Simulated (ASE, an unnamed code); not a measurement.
# Σ19 (111) twist boundary in ZnCu (456 atoms): cost and accuracy of settings, part 2 of 2

One fixed geometry of Σ19 (111) twist boundary in ZnCu (456 atoms) is solved on a ladder of settings. A setting counts as converged where the r.m.s. difference of forces stays under 1 % of the r.m.s. force.

unnamed code; Kohn-Sham DFT, PBE, PAW (set soft_2), plane waves.

The cell: 228 Cu and 228 Zn. The host structure and its lattice constant were typed by rule, without a check against the phase diagram. Sampling is at Γ alone, for a cell whose shortest periodic width is 16 Å.

So far. Step 4 (Support functions medium): Forces differ from the reference by 2.0 meV/Å r.m.s., 0.91 % of their size, within a tolerance of 1 %; the energy by -3.0 meV/atom. It took 49 s and 23 cycles; the reference's time can't be set against it, since the two runs asked for unlike analyses. Step 5 (Cutoff 250 eV): Forces differ from the reference by 44 meV/Å r.m.s., 20 % of their size, far over a tolerance of 1 %; the energy by +1799 meV/atom and the pressure by +0.16 GPa.

## Step 6: Cutoff 200 eV

A lower cutoff means fewer plane waves; the question is what that does to the forces. It goes from 420 to 200 eV.

Contents of input.yaml:

```yaml
crystal:
  lattice:
    - [18.18502, 0.0, 0.0]
    - [-9.09251, 15.74869, 0.0]
    - [0.0, 0.0, 23.3582]
  atoms:
    [... the 456 atom lines of step 2 ...]
kpoints:
  mp_grid: { grid: [1, 1, 1] }
hamiltonian:
  xc: pbe
scf:
  occupations: { method: fermi_dirac, width: 0.1 }
output:
  forces: true
  stress: true
  populations: true
  dos:
    method: { smearing: { sigma: 0.1 } }
    de: 0.1
    projected: { site_lists: { Cu: [Cu], Zn: [Zn] } }
  eigenvalues: true
basis:
  ecutwfc: "200 eV"
```

Run with:

```console
$ dft run input.yaml --threads 32 --pin off --max-ram 143360MiB --backend cuda --events-out ev --progress --plain --runs-dir out
```

Numbers of over 12 decimals in the logs are rounded to 6 here.

Log:

```text
[...]
GPU FFT provider: cuFFT
GPU libraries: cuBLAS 13.8.1, cuFFT 12.4.0, cuSOLVER 12.3.2
[...]
Crystal: 456 atoms, lattice volume = 6689.561 Å³
Basis set: ecut = 200 eV, 42905 PW (Γ), exchange–correlation on 180×180×216 points (8 copies of the dense FFT grid, shifted against one another)
Bands: 4241, of which v1, the nominal top of the filled ones, is band 3534 counted from 1 (3533 counted from 0)
Symmetry: 1 space group operations
[...]
k-points: 1
[...]
GPU buffer pool allocated for 874800 grid points (all kernels)
[...]
SCF iter   1: F=—  HF=-2263206.598070 eV  |F-HF|=—  |Δ(HF+E_count)|=         —  Δρ=1.68e-1  dr2=7.87e2  ethr=1.77e-3
[...]
SCF iter  15: F=-2262232.418741 eV  HF=-2262232.418741 eV  |F-HF|=1.91e-8  |Δ(HF+E_count)|=   1.03e-7  Δρ=7.80e-7  dr2=3.16e-8  ethr=1.41e-12
SCF 1 converged in 15 iterations: F = -2262232.418741 eV  dr2 = 3.16e-8
[...]
SCF converged after 15 iterations
Free energy (F): -2262232.418741 eV
[...]
Internal energy: -2262227.588595 eV  (E = F + TS)
E sigma→0 (E₀):  -2262230.003668 eV
Entropy (-TS):   -4.830146 eV (-10.592 meV/atom)
Fermi energy:    11.594467 eV
[...]
--- Forces (eV/Å), atoms counted from 1 ---
[... 456 lines of forces left out ...]
  max |Σ_I F_I| component: 2.01e-3 eV/Å
--- Stress (GPa, compression-positive) ---
        1.750961       0.032502      -0.017844
        0.032502       1.786090       0.006274
       -0.017844       0.006274      -1.566257
  P = ⅓ Tr σ = 0.6569 GPa (6.569 kbar)
--- Band table (eV) ---
[... left out ...]
--- Löwdin populations: 456 sites ---
  site symbol       q [e]
[... 456 lines, one an atom, left out ...]
  spilling = 0.020105 (of n_electrons = 7068.000000)
```

Run time: 12 s. Hardware: 1 × NVIDIA GB200 with 32 threads of Arm Neoverse V2, shared host; peak memory 3.6 GiB.

That memory is the host's; the program planned up to 25 GiB on the GPU.

Forces differ from the reference by 99 meV/Å r.m.s., 46 % of their size, far over a tolerance of 1 %; the energy by +10996 meV/atom and the pressure by +1.8 GPa. The setting is coarser than the default on purpose.

## Step 7: Accuracy high

The program's preset is set to high. The cutoff stays at 420 eV, so this doesn't test the plane-wave basis.

Changes to input.yaml since step 6:

```diff
@@ -18,3 +18,3 @@
   dos:
-    method: { smearing: { sigma: 0.1 } }
+    method: { smearing: { sigma: 0.15 } }
     de: 0.1
@@ -22,3 +22,2 @@
   eigenvalues: true
-basis:
-  ecutwfc: "200 eV"
+accuracy: high
```

Log:

```text
[...]
GPU FFT provider: cuFFT
GPU libraries: cuBLAS 13.8.1, cuFFT 12.4.0, cuSOLVER 12.3.2
[...]
Crystal: 456 atoms, lattice volume = 6689.561 Å³
Basis set: ecut = 420 eV, 130909 PW (Γ), exchange–correlation on 288×288×360 points (8 copies of the dense FFT grid, shifted against one another)
Bands: 4241, of which v1, the nominal top of the filled ones, is band 3534 counted from 1 (3533 counted from 0)
Symmetry: 1 space group operations
[...]
k-points: 1
[...]
GPU buffer pool allocated for 3732480 grid points (all kernels)
[...]
SCF iter   1: F=—  HF=-2267246.632927 eV  |F-HF|=—  |Δ(HF+E_count)|=         —  Δρ=3.47e-3  dr2=2.54e0  ethr=1.77e-3
[...]
SCF iter  12: F=—  HF=-2267246.408379 eV  |F-HF|=—  |Δ(HF+E_count)|=   2.20e-7  Δρ=6.79e-7  dr2=2.40e-8  ethr=1.19e-12
SCF iter  13: F=-2267246.408379 eV  HF=-2267246.408379 eV  |F-HF|=1.86e-9  |Δ(HF+E_count)|=   3.73e-9  Δρ=1.86e-7  dr2=2.25e-9  ethr=1.00e-12
SCF 1 converged in 13 iterations: F = -2267246.408379 eV  dr2 = 2.25e-9
[...]
SCF converged after 13 iterations
Free energy (F): -2267246.408379 eV
[...]
Internal energy: -2267240.883753 eV  (E = F + TS)
E sigma→0 (E₀):  -2267243.646066 eV
Entropy (-TS):   -5.524626 eV (-12.115 meV/atom)
Fermi energy:    12.015507 eV
[...]
Σ components = -2267246.408379   (vs F -2267246.408379, Δ=0.00e0)
--- Forces (eV/Å), atoms counted from 1 ---
[... 456 lines of forces left out ...]
  max |Σ_I F_I| component: 1.64e-5 eV/Å
--- Stress (GPa, compression-positive) ---
       -0.442357       0.022795      -0.013628
        0.022795      -0.433287      -0.001734
       -0.013628      -0.001734      -2.688466
  P = ⅓ Tr σ = -1.1880 GPa (-11.880 kbar)
--- Band table (eV) ---
[... left out ...]
--- Löwdin populations: 456 sites ---
  site symbol       q [e]
[... 456 lines, one an atom, left out ...]
  spilling = 0.021088 (of n_electrons = 7068.000000)
```

The job ended after 21 s (1 × NVIDIA GB200 with 32 threads; peak memory 5.9 GiB; 54 s of CPU time).

That memory is the host's; the program planned up to 55.7 GiB on the GPU.

Forces differ from the reference by 0.002 meV/Å r.m.s., 9.0e-4 % of their size.

## Step 8: Dispersion D4

Semilocal functionals miss long-range dispersion, so a term for it is added. Such a term doesn't depend on the density, so the levels stay.

This step: Kohn-Sham DFT, PBE+D4, PAW (set soft_2), plane waves (unnamed code).

Changes to input.yaml since step 7:

```diff
@@ -11,2 +11,3 @@
   xc: pbe
+  dispersion: d4
 scf:
@@ -18,3 +19,3 @@
   dos:
-    method: { smearing: { sigma: 0.15 } }
+    method: { smearing: { sigma: 0.1 } }
     de: 0.1
@@ -22,2 +23 @@
   eigenvalues: true
-accuracy: high
```

Log:

```text
[...]
GPU FFT provider: cuFFT
GPU libraries: cuBLAS 13.8.1, cuFFT 12.4.0, cuSOLVER 12.3.2
[...]
Crystal: 456 atoms, lattice volume = 6689.561 Å³
Basis set: ecut = 420 eV, 130909 PW (Γ), exchange–correlation on 250×250×320 points (8 copies of the dense FFT grid, shifted against one another)
Bands: 4241, of which v1, the nominal top of the filled ones, is band 3534 counted from 1 (3533 counted from 0)
Symmetry: 1 space group operations
[...]
k-points: 1
[...]
GPU buffer pool allocated for 2500000 grid points (all kernels)
[...]
SCF iter   1: F=—  HF=-2267428.736744 eV  |F-HF|=—  |Δ(HF+E_count)|=         —  Δρ=3.47e-3  dr2=2.54e0  ethr=1.77e-3
[...]
SCF iter  10: F=—  HF=-2267428.512137 eV  |F-HF|=—  |Δ(HF+E_count)|=   6.57e-8  Δρ=4.08e-6  dr2=9.27e-7  ethr=4.05e-11
SCF iter  11: F=-2267428.512137 eV  HF=-2267428.512137 eV  |F-HF|=4.56e-8  |Δ(HF+E_count)|=   1.09e-7  Δρ=9.15e-7  dr2=7.97e-8  ethr=1.41e-12
SCF 1 converged in 11 iterations: F = -2267428.512137 eV  dr2 = 7.97e-8
[...]
SCF converged after 11 iterations
Free energy (F): -2267428.512137 eV
[...]
Internal energy: -2267422.987519 eV  (E = F + TS)
E sigma→0 (E₀):  -2267425.749828 eV
Entropy (-TS):   -5.524618 eV (-12.115 meV/atom)
Fermi energy:    12.015510 eV
[...]
Σ components = -2267428.512137   (vs F -2267428.512137, Δ=0.00e0)
--- Forces (eV/Å), atoms counted from 1 ---
[... 456 lines of forces left out ...]
  max |Σ_I F_I| component: 1.02e-4 eV/Å
--- Stress (GPa, compression-positive) ---
       -4.674642       0.022822      -0.013456
        0.022822      -4.665444      -0.001680
       -0.013456      -0.001680      -6.745908
  P = ⅓ Tr σ = -5.3620 GPa (-53.620 kbar)
--- Band table (eV) ---
[... left out ...]
--- Löwdin populations: 456 sites ---
  site symbol       q [e]
[... 456 lines, one an atom, left out ...]
  spilling = 0.021088 (of n_electrons = 7068.000000)
```

Wall time 21 s (1 × NVIDIA GB200 with 32 threads); peak memory 5.7 GiB; 88 s of CPU time.

That memory is the host's; the program planned up to 55.4 GiB on the GPU.

Forces differ from the reference by 21 meV/Å r.m.s., 9.8 % of their size; the pressure by -4.2 GPa.

## Step 9: All settings compared

Each row is set against the plane-wave reference (Kohn-Sham DFT, PBE, PAW (set soft_2), plane waves; r.m.s. force component 0.217 eV/Å). Energies are set beside the reference only for runs with its functional, potentials and electron count. The program adds a Pulay correction for the finite basis to its stress, so pressure follows the cutoff otherwise than in a code without one. Times are for 1 × NVIDIA GB200 with 32 threads of Arm Neoverse V2, shared host. The reference's time includes ELF and grids, which some other runs skip.

```
                       run  Δ force, r.m.s. (meV/Å)  share of r.m.s. force (%)  Δ energy (meV/atom)  Δ pressure (GPa)  cycles  time  host memory (GiB)  planned on the GPU (GiB)
                 reference                        -                          -                    -                 -      11  21 s                5.7                        55
functional r2SCAN (500 eV)                     55.9                       25.7                    -             -4.70      14  33 s                6.9                        70
  support functions medium                     1.99                      0.913                -2.96            0.0078      23  49 s                5.6                        18
             cutoff 250 eV                     44.4                       20.4                 1799             0.160      13  13 s                3.7                        30
             cutoff 200 eV                     98.9                       45.5                10996              1.84      15  12 s                3.6                        25
             accuracy high                    0.002                     9.0e-4                    0                 0      13  21 s                5.9                        56
             dispersion D4                     21.2                       9.76                    -             -4.17      11  21 s                5.7                        55
```

## Step 10: The reference in detail

With the settings judged, the reference run is read for its physics.

Neighbours are counted within 3.33 Å (Cu-Cu), 3.33 Å (Cu-Zn), 3.33 Å (Zn-Zn), cutoffs set anew for this text.

Length of the force by element and coordination:

```
element  coordination  atoms  mean length of the force (eV/Å)  spread   least   most
     Cu           all    228                            0.275   0.130  0.0552  0.624
     Cu             7      1                            0.389       -   0.389  0.389
     Cu             8     24                            0.311   0.125   0.084  0.624
     Cu             9     10                            0.431  0.0843   0.278  0.565
     Cu            10     34                            0.248   0.127  0.0552  0.564
     Cu            11      7                            0.261  0.0938   0.114  0.354
     Cu            13     38                            0.409  0.0985   0.159  0.602
     Cu            14    114                            0.217  0.0961  0.0592  0.493
     Zn           all    228                            0.388   0.202   0.066  0.920
     Zn             8     24                            0.593   0.228   0.174  0.920
     Zn             9     13                            0.749  0.0459   0.679  0.857
     Zn            10     32                            0.577  0.0869   0.435  0.751
     Zn            11      7                            0.508  0.0687   0.365  0.591
     Zn            13     38                            0.363  0.0992   0.164  0.531
     Zn            14    114                            0.251   0.103   0.066  0.554
```

By region:

```
     region  atoms  mean length of the force (eV/Å)
lower grain    228                            0.332
upper grain    228                            0.331
```

Density of states as counts of states in windows of 1 eV (from the Fermi level), total and some projections:

```
from (eV)  to (eV)   total    Zn d    Cu d  Zn s  Cu s
      -10       -9    30.0     0.3     0.1  13.4  15.9
       -9       -8    55.3     8.7     0.9  22.4  22.8
       -8       -7  1840.1  1714.1    40.4  40.3  39.5
       -7       -6   533.7   471.0     8.9  26.7  25.8
       -6       -5   111.1    15.1    22.9  41.5  28.2
       -5       -4   222.8    17.1   116.5  58.1  23.3
       -4       -3   972.5    23.8   879.4  14.0  33.0
       -3       -2  1155.7    17.9  1074.8  24.0  24.0
       -2       -1   166.2     2.3    69.1  21.2  39.2
       -1        0   157.5     2.4    28.6  31.1  36.9
        0        1   124.2     1.3    12.5  22.8  23.3
        1        2   109.2     0.8     6.3  22.0  19.2
        2        3   119.7     1.0     5.9  27.1  25.9
        3        4   160.2     0.9     4.4  26.0  23.7
        4        5   191.2     0.8     3.4  23.8  23.4
```

The curve was stored every 0.100 eV, coarse against its broadening of 0.08 eV, so these counts are rough.

Between -26 and -10 eV lie 1 more states.

The stored curve holds about 5246 of the 7068 electrons; the rest, give or take the few that broadening carries across the Fermi level, lie in deeper levels below its range.

Not all projections were asked for or kept, so they needn't add up to the total.

The levels nearest the highest filled one (over half full), pooled over k-points and spins:

```
level less the highest filled one (eV)  occupation
                               -0.0622        1.38
                               -0.0607        1.37
                               -0.0582        1.36
                                -0.047        1.31
                               -0.0269        1.22
                                     0        1.09
                                0.0446       0.866
                                0.0515       0.832
                                0.0887       0.659
                                0.0929       0.641
                                 0.102       0.603
                                 0.110        0.57
```

Planar average of the electrostatic potential energy along the normal, with the Fermi level as zero, after a running mean with a triangular window 4 Å wide at its base:

```
height (Å)  potential energy (eV)
       0.0                  -4.11
       0.7                  -6.49
       1.3                  -7.60
       2.0                  -8.04
       2.6                  -8.04
       3.4                  -8.05
       3.9                  -8.01
       4.7                  -7.98
       5.3                  -7.95
       6.0                  -7.92
       6.6                  -8.00
       7.3                  -8.03
       8.0                  -7.73
       8.6                  -6.69
       9.3                  -4.24
       9.9                  -2.25
      10.7                  -1.42
      11.2                  -2.63
      12.0                  -5.22
      12.6                  -6.84
      13.3                  -7.84
      13.9                  -8.02
      14.6                  -8.05
      15.2                  -8.02
      15.9                  -7.94
      16.6                  -7.96
      17.2                  -7.98
      18.0                  -8.02
      18.5                  -8.05
      19.3                  -7.94
      19.9                  -7.51
      20.6                  -5.79
      21.2                  -3.67
      21.9                  -1.58
      22.5                  -1.52
      23.2                  -3.58
```

Forces differ by site in this geometry: Cu atoms with 9 neighbours bear 0.43 eV/Å on average, against 0.22 eV/Å for those with 14.

## Step 11: Structure statistics

Bonds and neighbours are counted at the geometry of the runs.

Density 7.30 g/cm³, 14.67 Å³ an atom.

g(r), total and by pair (bins of 0.2 Å):

```
r (Å)  total  Cu-Cu  Cu-Zn  Zn-Zn
 2.30   0.02   0.00   0.05   0.00
 2.50   6.00   0.00  12.01   0.00
 2.70   0.34   0.00   0.68   0.00
 2.90   3.22   6.45   0.01   6.41
 3.10   0.19   0.28   0.07   0.33
 3.30   0.08   0.10   0.07   0.08
 3.50   0.06   0.10   0.01   0.11
 3.70   0.07   0.08   0.06   0.09
 3.90   0.06   0.09   0.04   0.09
 4.10   2.96   5.92   0.16   5.62
 4.30   0.63   0.97   0.13   1.28
 4.50   0.10   0.04   0.15   0.06
 4.70   0.12   0.08   0.18   0.05
 4.90   4.52   0.13   8.87   0.16
 5.10   1.48   2.90   0.06   2.87
 5.30   0.20   0.16   0.22   0.19
 5.50   0.11   0.16   0.07   0.16
 5.70   0.19   0.25   0.16   0.21
 5.90   0.89   1.46   0.31   1.47
 6.10   0.16   0.14   0.18   0.15
 6.30   0.58   0.19   0.96   0.19
 6.50   3.43   2.61   4.30   2.52
 6.70   1.20   2.12   0.23   2.20
 6.90   0.24   0.27   0.21   0.27
 7.10   0.59   0.94   0.20   1.02
 7.30   1.67   3.20   0.18   3.14
 7.50   0.35   0.28   0.42   0.26
 7.70   2.11   0.19   4.03   0.20
```

Neighbours by pair of elements; one cutoff, the widest of the pairs' first minima of g(r), serves all pairs of this metal (cutoffs were set anew for this text, so counts can differ from the run's own analysis):

```
pair A-B  cutoff (Å)  bonds  mean length (Å)  spread (Å)  shortest (Å)  B about A  A about B
   Cu-Cu        3.33    577             2.95       0.043          2.87       5.06       5.06
   Cu-Zn        3.33   1642             2.56       0.076          2.36       7.20       7.20
   Zn-Zn        3.33    577             2.95       0.041          2.87       5.06       5.06
```

How many atoms have how many bonded neighbours:

```
element  mean  7   8   9  10  11  13   14
     Cu  12.3  1  24  10  34   7  38  114
     Zn  12.3  0  24  13  32   7  38  114
```

For some of the pairs, g(r) has its first main peak near 2.95 Å (Cu-Cu), 2.55 Å (Cu-Zn) and 2.95 Å (Zn-Zn). With the cutoffs above, 50 % of Cu atoms have 14 and 50 % of Zn atoms have 14 bonded neighbours.

Local excerpt of 13 atoms (numbers count through the whole input) about Zn74, picked at random; x, y, z are measured from there.

```
 atom      x      y      z  distance (Å)  bonds     Fx     Fy  Fz (eV/Å)
 Zn74   0.00   0.00   0.00          0.00      9   0.04   0.02       0.70
 Cu73   0.04  -0.02  -2.55          2.55     14  -0.04   0.01      -0.09
 Cu75  -0.93  -2.22  -0.86          2.56     11  -0.04   0.09       0.09
Cu147  -1.43   1.94  -0.87          2.56     11   0.27   0.12       0.20
Cu123   2.43   0.30  -0.85          2.59     11  -0.09  -0.27       0.17
 Zn30  -2.35  -0.24  -1.72          2.92     13  -0.13  -0.15       0.25
Zn136   1.01   2.20  -1.70          2.96     13  -0.21   0.04       0.29
 Zn68   1.47  -1.94  -1.74          2.99     13   0.06   0.12       0.38
Cu257  -0.90   2.16   2.32          3.30     10  -0.03   0.03      -0.48
Cu233  -1.36  -1.96   2.31          3.32     10  -0.05  -0.09      -0.48
Cu251   2.46  -0.32   2.28          3.37      9   0.02   0.07      -0.46
Zn348  -2.31   0.23   3.15          3.91     10  -0.22   0.11      -0.47
Zn338   1.02  -2.23   3.14          3.98     10  -0.02  -0.10      -0.48
```

The column of bonds counts only the pairs Cu-Cu within 3.33 Å, Cu-Zn within 3.33 Å, Zn-Zn within 3.33 Å; other neighbours, such as metal atoms beside each other in a compound, aren't counted, and periodic images can show an atom twice.

## Step 12: What came out

```yaml
free_energy_per_atom: -4972.0316 eV/atom
density: 7.297 g/cm³
pressure: -1.188 GPa
r_m_s_force_component: 0.2174 eV/Å
wall_time_of_the_7_dft_runs: 2.8 min
```

What this shows: Tightening the reference moves its forces by 9.0e-4 % with the preset high at the same cutoff, within the tolerance. No finished run tests a higher cutoff or a denser k-mesh on its own, so convergence there is open, and in a cell without a clear gap sampling can be the largest error. Of the other numerical variants, support functions medium (0.91 %) stays within 1 % of the reference; cutoff 250 eV (20 %) and cutoff 200 eV (46 %) lie over 1 %. Among the changes of functional, dispersion, potentials or spin set against this reference, functional r2SCAN (500 eV) moves the forces most, by 56 meV/Å r.m.s. (26 %). At 456 atoms the run with support functions medium takes roughly 2.3 times the time of plane waves (whose run also made extra analyses, so the like-for-like ratio is larger), in 23 SCF cycles against 11. Differences between support functions and plane waves include what basis error the plane-wave run still has.

68 levels are partly filled, by over 2 % (at Γ alone), as in a metal. Forces differ by site in this geometry: Cu atoms with 9 neighbours bear 0.43 eV/Å on average, against 0.22 eV/Å for those with 14. With the cutoffs above, 50 % of Cu atoms have 14 and 50 % of Zn atoms have 14 bonded neighbours.

What to keep in mind: The geometry was built by rule, was displaced at random and isn't relaxed at this level: its force components are 0.22 eV/Å r.m.s.

[Logs are printed without paths, hosts, clocks, repeated set-up lines and the standing remarks that a program may print on its own settings, such as how far it seeks lower states.]

[Hosts, paths, dates, database ids (printed as entryN), source tags and the programs' standing remarks are cut or masked in the printed files.]
